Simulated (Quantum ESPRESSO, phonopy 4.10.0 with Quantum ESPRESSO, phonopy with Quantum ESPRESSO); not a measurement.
# MoS2, 2 layers: zone-centre modes from displaced atoms, part 2 of 2

Is this structure of MoS2, 2 layers stable at the zone centre?

Quantum ESPRESSO 7.5; DFT LDA, plane waves, GBRV ultrasoft pseudopotentials (first level; the others are named where they enter).

So far. Step 4 (From forces to phonons, Quantum ESPRESSO LDA (own cell)): The lowest optical mode at Γ lies at 25 cm⁻¹. The 3 lowest optical modes, in which whole layers slide or breathe, lie at 25 and 40 cm⁻¹.

## Step 7: Force constants by phonopy, Quantum ESPRESSO PBEsol (own cell)

Level of this step: DFT PBEsol, plane waves, GBRV ultrasoft pseudopotentials (phonopy 4.10.0 with Quantum ESPRESSO).

Input file phonons.py:

```python
import numpy as np
import phonopy

ph = phonopy.load('phonopy_disp.yaml', produce_fc=False, is_nac=False)
f = np.load('forces.npy')
ph.forces = f - f.mean(axis=1, keepdims=True)
ph.produce_force_constants()
ph.symmetrize_force_constants()
ph.run_qpoints([[0, 0, 0]])
print('THz', np.round(ph.qpoints.frequencies[0], 3))
ph.set_irreps([0, 0, 0], degeneracy_tolerance=0.05)
ph.show_irreps()
```

Launch:

```
python phonons.py
```

The log of the run:

```text
THz [-0.     0.     0.     0.447  0.447  0.816  8.563  8.563  8.584  8.584
 11.573 11.573 11.573 11.573 12.176 12.197 14.13  14.144]

-------------------------------
  Irreducible representations
-------------------------------
q-point: [0. 0. 0.]
Point group: -3m
Point group at q-point: -3m

Original rotation matrices:

     1         2         3         4         5         6
 --------  --------  --------  --------  --------  --------
  1  0  0  -1  0  0   0 -1  0   0  1  0  -1  1  0   1 -1  0
  0  1  0   0 -1  0   1 -1  0  -1  1  0  -1  0  0   1  0  0
  0  0  1   0  0 -1   0  0  1   0  0 -1   0  0  1   0  0 -1

     7         8         9        10        11        12
 --------  --------  --------  --------  --------  --------
  0  1  0   0 -1  0   1 -1  0  -1  1  0  -1  0  0   1  0  0
  1  0  0  -1  0  0   0 -1  0   0  1  0  -1  1  0   1 -1  0
  0  0 -1   0  0  1   0  0 -1   0  0  1   0  0 -1   0  0  1

Transformation matrix:

 1.000  0.000  0.000
-0.000  1.000  0.000
 0.000  0.000  1.000

Rotation matrices after transformation matrix:

     E         i        C3        S6        C3        S6
 --------  --------  --------  --------  --------  --------
  1  0  0  -1  0  0   0 -1  0   0  1  0  -1  1  0   1 -1  0
  0  1  0   0 -1  0   1 -1  0  -1  1  0  -1  0  0   1  0  0
  0  0  1   0  0 -1   0  0  1   0  0 -1   0  0  1   0  0 -1

    C2'       sgd       C2'       sgd       C2'       sgd
 --------  --------  --------  --------  --------  --------
  0  1  0   0 -1  0   1 -1  0  -1  1  0  -1  0  0   1  0  0
  1  0  0  -1  0  0   0 -1  0   0  1  0  -1  1  0   1 -1  0
  0  0 -1   0  0  1   0  0 -1   0  0  1   0  0 -1   0  0  1

Character table:

  1 (  -0.000): Not found. Try adjusting tolerance value in IRREPS.
    ( 3,   0.0) ( 3, 180.0) ( 0,   0.0) ( 0,   0.0) ( 0,   0.0) ( 0,   0.0)
    ( 1, 180.0) ( 1,   0.0) ( 1, 180.0) ( 1,   0.0) ( 1, 180.0) ( 1,   0.0)

  4 (   0.447): Eg
    ( 2,   0.0) ( 2,   0.0) ( 1, 180.0) ( 1, 180.0) ( 1, 180.0) ( 1, 180.0)
    ( 0,   0.0) ( 0,   0.0) ( 0,   0.0) ( 0,   0.0) ( 0,   0.0) ( 0,   0.0)

  6 (   0.816): A1g
    ( 1,   0.0) ( 1,   0.0) ( 1,   0.0) ( 1,   0.0) ( 1,   0.0) ( 1,   0.0)
    ( 1,   0.0) ( 1,   0.0) ( 1,   0.0) ( 1,   0.0) ( 1,   0.0) ( 1,   0.0)

  7 (   8.563): Not found. Try adjusting tolerance value in IRREPS.
    ( 4,   0.0) ( 0,   0.0) ( 2, 180.0) ( 0,   0.0) ( 2, 180.0) ( 0,   0.0)
    ( 0,   0.0) ( 0,   0.0) ( 0,   0.0) ( 0,   0.0) ( 0,   0.0) ( 0,   0.0)

 11 (  11.573): Not found. Try adjusting tolerance value in IRREPS.
    ( 4,   0.0) ( 0,   0.0) ( 2, 180.0) ( 0,   0.0) ( 2, 180.0) ( 0,   0.0)
    ( 0,   0.0) ( 0,   0.0) ( 0,   0.0) ( 0,   0.0) ( 0,   0.0) ( 0,   0.0)

 15 (  12.176): Not found. Try adjusting tolerance value in IRREPS.
    ( 2,   0.0) ( 0,   0.0) ( 2,   0.0) ( 0,   0.0) ( 2,   0.0) ( 0,   0.0)
    ( 0,   0.0) ( 2,   0.0) ( 0,   0.0) ( 2,   0.0) ( 0,   0.0) ( 2,   0.0)

 17 (  14.130): Not found. Try adjusting tolerance value in IRREPS.
    ( 2,   0.0) ( 0,   0.0) ( 2,   0.0) ( 0,   0.0) ( 2,   0.0) ( 0,   0.0)
    ( 0,   0.0) ( 2,   0.0) ( 0,   0.0) ( 2,   0.0) ( 0,   0.0) ( 2,   0.0)
```

Worked out from the results:

```
highest optical zone-centre mode (no LO-TO term) : 471.8 cm⁻¹
lowest optical zone-centre mode                  : 14.91 cm⁻¹
```

No LO-TO term; unit eigenvectors of the mass-weighted matrix. Modes at Γ, with each element's share of the kinetic energy:

```
mode  frequency (cm⁻¹)  Mo %  S %
   1               0.0    60   40
   2               0.0    60   40
   3               0.0    60   40
   4              14.9    60   40
   5              14.9    60   40
   6              27.2    60   40
   7             285.6     0  100
   8             285.6     0  100
   9             286.4     0  100
  10             286.4     0  100
  11             386.0    40   60
  12             386.0    40   60
  13             386.0    40   60
  14             386.0    40   60
  15             406.1     0  100
  16             406.8     0  100
  17             471.3    40   60
  18             471.8    40   60
```

Displacements in mode 4 (14.9 cm⁻¹), the largest set to 1:
```
Mo1 -0.78 -1.00  0.00
Mo2  0.78  1.00  0.00
S3  -0.77 -0.99  0.00
S4  -0.78 -1.00  0.00
S5   0.78  1.00  0.00
S6   0.77  0.99  0.00
```

Displacements in mode 11 (386.0 cm⁻¹), the largest set to 1:
```
Mo1  0.15  0.66  0.00
Mo2  0.15  0.66  0.00
S3  -0.23 -0.98  0.00
S4  -0.23 -1.00  0.00
S5  -0.23 -1.00  0.00
S6  -0.23 -0.98  0.00
```

The highest optical mode goes from 477 cm⁻¹ in the first level to 472 cm⁻¹, in a cell 1.2 % larger, which alone would push it that way. The 3 lowest optical modes, in which whole layers slide or breathe, lie at 15 and 27 cm⁻¹.

## Step 8: Side by side: Quantum ESPRESSO LDA GBRV ultrasoft 40 (own cell) and Quantum ESPRESSO PBEsol GBRV ultrasoft 40 (own cell)

Modes are matched by rank at each shared wavevector, so modes of unlike symmetry can be paired where their order differs.

Numbers from this step:

| Property | Result |
| --- | --- |
| root-mean-square difference | 6.53 cm⁻¹ |
| largest difference | 12.86 cm⁻¹ |

The 12 of 15 modes that differ most. Frequencies side by side:

```
q (reciprocal lattice)  mode  Quantum ESPRESSO LDA GBRV ultrasoft 40 (own cell) (cm⁻¹)  Quantum ESPRESSO PBEsol GBRV ultrasoft 40 (own cell) (cm⁻¹)
                 0 0 0     4                                                     25.18                                                        14.91
                 0 0 0     5                                                     25.18                                                        14.91
                 0 0 0     6                                                     40.09                                                        27.23
                 0 0 0     9                                                     290.6                                                        286.4
                 0 0 0    11                                                     390.9                                                          386
                 0 0 0    12                                                     390.9                                                          386
                 0 0 0    13                                                     391.1                                                          386
                 0 0 0    14                                                     391.1                                                          386
                 0 0 0    15                                                     410.6                                                        406.1
                 0 0 0    16                                                     412.8                                                        406.8
                 0 0 0    17                                                     475.9                                                        471.3
                 0 0 0    18                                                     476.8                                                        471.8
```

The largest difference on the solved modes is 12.9 cm⁻¹, 2.7 % of the first level's highest frequency, between 40 and 27 cm⁻¹ as paired by rank.

## Step 9: All levels side by side

Results and cost are set side by side.

Optical modes at the zone centre, no LO-TO term; the CPU times of displaced-cell rows hold their relaxation where they had one. Levels:

```
                                               level  volume (Å³/atom)  highest (cm⁻¹)  median (cm⁻¹)  lowest optical (cm⁻¹)  imaginary modes  CPU time (s)
   Quantum ESPRESSO LDA GBRV ultrasoft 40 (own cell)             34.13           476.8          390.9                   25.2                0          6605
Quantum ESPRESSO PBEsol GBRV ultrasoft 40 (own cell)             34.55           471.8            386                   14.9                0          7025
```

The highest mode spans 471.8 to 476.8 cm⁻¹ over the rows.

## Step 10: Summary of results

```yaml
space_group_after_relaxation: P-3m1
highest_and_lowest_optical_mode_quantum_espresso_lda_gbrv_ultrasoft_40_own_cell: 477 and 25 cm⁻¹
highest_and_lowest_optical_mode_quantum_espresso_pbesol_gbrv_ultrasoft_40_own_cell: 472 and 15 cm⁻¹
highest_optical_zone_centre_mode_no_lo_to_term_first_level: 476.8 cm⁻¹
```

In words: With Quantum ESPRESSO LDA the optical modes of MoS2 at the zone centre run from 25 to 477 cm⁻¹, so it is stable at Γ. Each in its own relaxed cell, Quantum ESPRESSO PBEsol GBRV ultrasoft 40 misses Quantum ESPRESSO LDA GBRV ultrasoft 40 by 1.4 % of its highest frequency (root mean square). The rigid-layer modes lie at 25 and 40 cm⁻¹ with LDA; 15 and 27 cm⁻¹ with PBEsol. The shear modes among them rest on in-plane shifts of a few thousandths of an Å and are less sure than the breathing modes. Where modes are paired by rank, a crossing of modes can hide larger changes than these shares show. No row of the table has an imaginary mode at the zone centre; other wavevectors were not solved. These are harmonic frequencies at zero temperature: anharmonic shifts and linewidths and thermal expansion are left out. The sheet is repeated along c with vacuum between and no cut of the Coulomb interaction. The slab follows the bulk's usual stacking. Volumes include the vacuum, so their changes are changes of area. Without a dispersion term the binding between layers is left to the functional's own error: LDA binds by chance, gradient-corrected functionals hardly bind.

Wall times in the study that this comes from, which may hold more runs than are used here (Quantum ESPRESSO, MoS2, 6 atoms, k-mesh 9×9×1), all on 8 threads of Arm Neoverse V1, shared host:

| run | level | supercell | wall time |
| --- | --- | --- | --- |
| relax cell and atoms | LDA | – | 8.6 min |
| forces on displaced supercells | LDA | 1×1×1 | 5.2 min |
| forces on displaced supercells | PBEsol | 1×1×1 | 5.2 min |

[Host names and launcher messages were left out of these logs when they were recorded.]

[Logs are printed without paths, hosts, clocks, repeated set-up lines and the standing remarks that a program may print on its own settings, such as how far it seeks lower states.]

[Hosts, paths, dates, database ids (printed as entryN), source tags and the programs' standing remarks are cut or masked in the printed files.]
